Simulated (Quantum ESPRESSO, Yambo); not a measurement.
# Quasiparticle gap of MoSe2 (2H monolayer) in Yambo, part 2 of 3

Aim: the G0W0 gap of MoSe2 (2H monolayer) on PBE, step by step.

Quantum ESPRESSO 7.5 and Yambo 5.3.0; PBE and many-body steps on it, plane waves. Known limits of the many-body steps: not at the basis limit; no spin-orbit coupling.

So far. Step 2 (Ground state): The gap is direct, at (0.333, 0.333, 0.000). Step 3 (Bands along the symmetry lines): The gap is 1.446 eV, as in the run before at this level.

### Step 4. Empty states on the mesh, 9×9×1 mesh, 234 bands

Level of this step: DFT, PBE, plane waves, norm-conserving pseudopotentials (Quantum ESPRESSO).

The sums over transitions need many empty states on a uniform mesh; this step solves for them.

The input, pw.in:

```
&control
  calculation = 'nscf'
  prefix = 'x'
  outdir = 'o'
  pseudo_dir = 'pseudo'
/
&system
  ibrav = 0
  nat = 3
  ntyp = 2
  ecutwfc = 104.0
  nbnd = 234
  force_symmorphic = .true.
/
&electrons
  conv_thr = 1e-9
  electron_maxstep = 80
  diago_full_acc = .true.
  diago_thr_init = 5e-6
/
ATOMIC_SPECIES
  Mo 95.95 Mo.upf
  Se 78.971 Se.upf
CELL_PARAMETERS angstrom
  3.3211704779 0.0000000000 0.0000000000
  -1.6605852390 2.8762180041 0.0000000000
  0.0000000000 0.0000000000 16.0000000000
ATOMIC_POSITIONS crystal
  Mo 0.3333333333 0.6666666667 0.5000000000
  Se 0.6666666667 0.3333333333 0.6043208379
  Se 0.6666666667 0.3333333333 0.3956791621
K_POINTS automatic
  9 9 1 0 0 0
```

Command:

```console
$ OMP_NUM_THREADS=1 mpirun -n 8 pw.x -nk 4 -in pw.in > pw.out
```

The log of the run:

```text
[banner, memory and clock lines left out]
Program PWSCF v.7.5 starts

     Atomic positions and unit cell read from directory:
     o/x.save/

     Message from routine setup:
     using ibrav=0 with symmetry is DISCOURAGED, use correct ibrav instead

     bravais-lattice index     =            0
     lattice parameter (alat)  =       6.2761  a.u.
     unit-cell volume          =    1031.4058 (a.u.)^3
     number of atoms/cell      =            3
     number of atomic types    =            2
     number of electrons       =        62.00
     number of Kohn-Sham states=          234
     kinetic-energy cutoff     =     104.0000  Ry
     charge density cutoff     =     416.0000  Ry
     Exchange-correlation= PBE
                           (   1   4   3   4   0   0   0)

     celldm(1)=   6.276103  celldm(2)=   0.000000  celldm(3)=   0.000000
     celldm(4)=   0.000000  celldm(5)=   0.000000  celldm(6)=   0.000000

     crystal axes: (cart. coord. in units of alat)
               a(1) = (   1.000000   0.000000   0.000000 )
               a(2) = (  -0.500000   0.866025   0.000000 )
               a(3) = (   0.000000   0.000000   4.817579 )

     reciprocal axes: (cart. coord. in units 2 pi/alat)
               b(1) = (  1.000000  0.577350 -0.000000 )
               b(2) = (  0.000000  1.154701  0.000000 )
               b(3) = (  0.000000 -0.000000  0.207573 )
     Pseudo is Norm-conserving + core correction, Zval = 14.0
     Generated using ONCVPSP code by D. R. Hamann
     Using radial grid of 1640 points,  6 beta functions with:
     Pseudo is Norm-conserving + core correction, Zval = 24.0
     Generated using ONCVPSP code by D. R. Hamann
     Using radial grid of 1214 points,  6 beta functions with:
     Mo               14.00    95.95000     Mo( 1.00)
     Se               24.00    78.97100     Se( 1.00)

     12 Sym. Ops. (no inversion) found

   Cartesian axes

     site n.     atom                  positions (alat units)
         1        Mo     tau(   1) = (  -0.0000000   0.5773503   2.4087893  )
         2        Se     tau(   2) = (   0.5000000   0.2886751   2.9113632  )
         3        Se     tau(   3) = (   0.5000000   0.2886751   1.9062155  )

     number of k points=    12
                       cart. coord. in units 2pi/alat
        k(    1) = (   0.0000000   0.0000000   0.0000000), wk =   0.0246914
        k(    2) = (   0.0000000   0.1283001   0.0000000), wk =   0.1481481
        k(    3) = (   0.0000000   0.2566001   0.0000000), wk =   0.1481481
[...]
k(   11) = (   0.2222222   0.5132002   0.0000000), wk =   0.2962963
        k(   12) = (   0.3333333   0.5773503   0.0000000), wk =   0.0493827

     Dense  grid:   147971 G-vectors     FFT dimensions: (  45,  45, 200)

     The potential is recalculated from file :
     o/x.save/charge-density

     Starting wfcs are   36 randomized atomic wfcs +  198 random wfcs

     Band Structure Calculation

     End of band structure calculation

          k = 0.0000 0.0000 0.0000 ( 18441 PWs)   bands (ev):

  -205.7309-205.7309-145.2297-145.2297-145.2297-145.2297-145.1754-145.1754
   -58.8605 -45.4214 -45.4214 -45.4211 -45.4211 -45.3743 -45.3743 -45.3734
   -45.3734 -45.3567 -45.3547 -33.0008 -32.8368 -32.8368 -12.1593 -11.1667
    -3.3670  -0.1302  -0.1302   0.1775   0.8420   0.8420   1.7433   4.8203
[...]
[... 18 further rows ...]
[...]
69.2229  69.2232

          k = 0.0000 0.1283 0.0000 ( 18455 PWs)   bands (ev):

  -205.7309-205.7309-145.2297-145.2297-145.2297-145.2297-145.1754-145.1754
[...]
[... 18 further rows ...]
[...]
70.0105  70.0130

          k = 0.0000 0.2566 0.0000 ( 18458 PWs)   bands (ev):

  -205.7309-205.7309-145.2297-145.2297-145.2297-145.2297-145.1754-145.1754
[...]
25.3454  25.8357  25.9308  26.8972  27.6584  27.7716  27.8966  28.7531
     [... 18 further rows ...]
    68.4153  68.6275  69.4420  69.4553  69.4683  69.8234  70.1962  70.3661
    70.4150  70.6584

          k = 0.0000 0.3849 0.0000 ( 18458 PWs)   bands (ev):

     [... further k-points ...]

     highest occupied, lowest unoccupied level (ev):     1.9970    3.4435

     XML data file, pseudopotentials, collected wavefunctions
```

The job ended after 72 s (8 MPI ranks of Arm Neoverse V2, shared host; peak memory 1.9 GiB).

Numbers from this step:

```
gap                                                           : 1.446 eV
k of the valence top                                          : 0.3333, 0.3333, 0
k of the conduction bottom                                    : 0.3333, 0.3333, 0
least direct gap                                              : 1.446 eV
k points computed                                             : 12
lowest point of the top converged band, above the valence top : 67.2262 eV
```

On this mesh the gap is 1.446 eV.

### Step 5. Conversion and set-up

This step: Yambo 5.3.0; conversion and set-up on PBE, plane waves, norm-conserving pseudopotentials.

The states are converted to the many-body program's format and the q mesh is built.

Command:

```console
$ (cd o/x.save; p2y > p2y.log; mv SAVE ../..); yambo > setup.log
```

The log of the run:

```text
 Yambo, version 5.3.0

 [02] CORE Variables Setup
 =========================

  [02.01] Unit cells
  ==================

  Cell kind             :  HCP
  Atoms in the cell     :  Mo  Se
  number of Mo atoms    :  1
  number of Se atoms    :  2

  List of atomic masses
  Mass of Mo    :  95.95000
  Mass of Se    :  78.97100

  List of atomic coordinates    : [cc]
  Mo1       : -0.37680E-09   3.6235       15.118      order 1
  Se1       :   3.13805   1.81175  18.27201  order 2
  Se2       :   3.13805   1.81175  11.96360  order 3

  Alat factors          :   6.27610   5.43526  30.23562 [a.u.]
  Direct lattice volume :   1031.41    [a.u.]
  Direct lattice vectors:  A[ 1 ]  A[ 2 ]  A[ 3 ]
   A[ 1 ]:  1.000000  0.000000  0.000000  [iru]
   6.276103  0.000000  0.000000  [cc]
   A[ 2 ]: -0.500000  1.000000  0.000000  [iru]
  -3.138051  5.435264  0.000000  [cc]
   A[ 3 ]:  0.000000  0.000000  1.000000  [iru]
    0.00000   0.00000  30.23562  [cc]

  Recip. lattice volume :  0.240497 [a.u.]
  Recip. lattice vectors:  B[ 1 ]  B[ 2 ]  B[ 3 ]
   B[ 1 ]:  1.000000  0.500000  0.000000  [iku]
   1.001129  0.578002 -0.000000  [cc]
   B[ 2 ]:  0.000000  1.000000  0.000000  [iku]
   0.000000  1.156004  0.000000  [cc]
   B[ 3 ]:  0.000000  0.000000  1.000000  [iku]
   0.000000 -0.000000  0.207807  [cc]

  [02.02] Symmetries
  ==================

  Inversion symmetry    : yes
  Spatial inversion     : no
  Inversion index       :  13
  K-space Time-reversal : yes
  Magnetic symmetries   : no
  Time-reversal derived K-space symmetries:  13  24
  Group table correct   : yes
  Symmetries units      :  [cc]

   [S  1]:   1.0000       0.0000       0.0000      0.89294E-16   1.0000       0.0000       0.0000       0.0000       1.0000
   [S  2]:  -1.0000       0.0000       0.0000     -0.34768E-10   1.0000       0.0000       0.0000       0.0000      -1.0000
   [S  3]: -0.500000  0.866025  0.000000 -0.866025 -0.500000  0.000000  0.000000  0.000000  1.000000
[...]
[S  9]: -0.500000 -0.866025  0.000000  0.866025 -0.500000  0.000000  0.000000  0.000000 -1.000000
   [S 10]: -0.500000  0.866025  0.000000 -0.866025 -0.500000  0.000000  0.000000  0.000000 -1.000000
     [... 12 further rows ...]
   [S*23]: -0.500000 -0.866025 -0.000000 -0.866025  0.500000 -0.000000 -0.000000 -0.000000 -1.000000
   [S*24]: -0.500000  0.866025 -0.000000  0.866025  0.500000 -0.000000 -0.000000 -0.000000 -1.000000

  [02.03] Reciprocal space
  ========================

  nG shells         :   6667
  nG charge         :  147971
  nG WFs            :  21953
  nC WFs            :  18558
  G-vecs. in first 80 shells:  [ Number ]
     1    3    5    7    9   11   17   29   41
    43   55   67   69   81   83   95  107  109
   115  127  139  151  153  165  177  189  201
[...]
777   789   801   803   815   827   851   863
  ...
  Shell energy in first 80 shells:  [ mHa ]
[...]
WF components:  18455
  K [ 3]         [rlu]:  0.000000  0.222222  0.000000
         WF components:  18458
[...]
K [ 8]         [rlu]:  0.111111  0.333333  0.000000
[...]
K [ 9]         [rlu]:  0.111111  0.444444  0.000000
[...]
K [10]         [rlu]:  0.222222  0.222222  0.000000
[...]
K [11]         [rlu]:  0.222222  0.333333  0.000000
         WF components:  18503
  K [12]         [rlu]:  0.333333  0.333333  0.000000
         WF components:  18558

  [02.05] Energies & Occupations
  ==============================

  [X] === General ===
  [X] Electronic Temperature                        :  0.000000  0.000000 [eV K]
  [X] Bosonic    Temperature                        :  0.000000  0.000000 [eV K]
  [X] Finite Temperature mode                       : no
  [X] El. density                                   :  0.40566E+24 [cm-3]
  [X] Fermi Level                                   :  1.997036 [eV]

  [X] === Gaps and Widths ===
  [X] Conduction Band Min                           :  1.446419 [eV]
  [X] Valence Band Max                              :  0.000000 [eV]
  [X] Filled Bands                                  :  31
  [X] Empty Bands                                   :   32  234
  [X] Direct Gap                                    :  1.446419 [eV]
  [X] Direct Gap localized at k                     :  12
  [X] Indirect Gap                                  :  1.446419 [eV]
  [X] Indirect Gap between kpts                     :  12  12
  [X] Last valence band width                       :  0.975151 [eV]
  [X] 1st conduction band width                     :  1.376861 [eV]

  E @ K [ 1]:  [eV]
  -207.7279 -207.7279 -147.2268 -147.2268 -147.2268 -147.2268 -147.1724 -147.1724
[...]
occ @ K [ 1]
[...]
E @ K [ 2]:  [eV]
[...]
occ @ K [ 2]
[...]
E @ K [ 3]:  [eV]
[...]
occ @ K [ 3]
[...]
E @ K [ 8]:  [eV]
[...]
occ @ K [ 8]
[...]
E @ K [ 9]:  [eV]
[...]
occ @ K [ 9]
[...]
E @ K [10]:  [eV]
[...]
occ @ K [10]
[...]
E @ K [11]:  [eV]
[...]
occ @ K [11]
[...]
E @ K [12]:  [eV]
[...]
occ @ K [12]
[...]
0.000000  0.000000  0.000000  0.000000  0.000000  0.000000  0.000000  0.000000
   0.000000  0.000000  0.000000  0.000000  0.000000  0.000000  0.000000  0.000000

 [03] Transferred momenta grid and indexing
 ==========================================

 IBZ Q-points                                      :  12
 BZ  Q-points                                      :   81

 K/Q-points units:
 rlu = crystal or reduced units; cc = cartesian coordinates; iku = interal k-units

 Q [ 1]         [rlu]:  0.000000  0.000000  0.000000
 Q [ 2]         [rlu]:  0.11456E-16  0.11111       0.0000
 Q [ 3]         [rlu]:  0.22913E-16  0.22222       0.0000
[...]
Q [ 8]         [rlu]:  0.111111  0.333333  0.000000
 Q [ 9]         [rlu]:  0.111111  0.444444  0.000000
 Q [10]         [rlu]:  0.222222  0.222222  0.000000
 Q [11]         [rlu]:  0.222222  0.333333  0.000000
 Q [12]         [rlu]:  0.333333  0.333333  0.000000

  [03.01] X indexes
  =================

   [03.01.01] Sigma indexes
   ========================

 [06] Game Over & Game summary
```

[end of part 2 of 3]

[Paths, hosts, dates, memory and timing lines, banners, echoed tables and standing remarks are left out of the program output.]

[Logs are printed without paths, hosts, clocks, repeated set-up lines and the standing remarks that a program may print on its own settings, such as how far it seeks lower states.]

[Runs of the session that timed out or met a known fault of the program may be left out.]

[Hosts, paths, dates, database ids (printed as entryN), source tags and the programs' standing remarks are cut or masked in the printed files.]
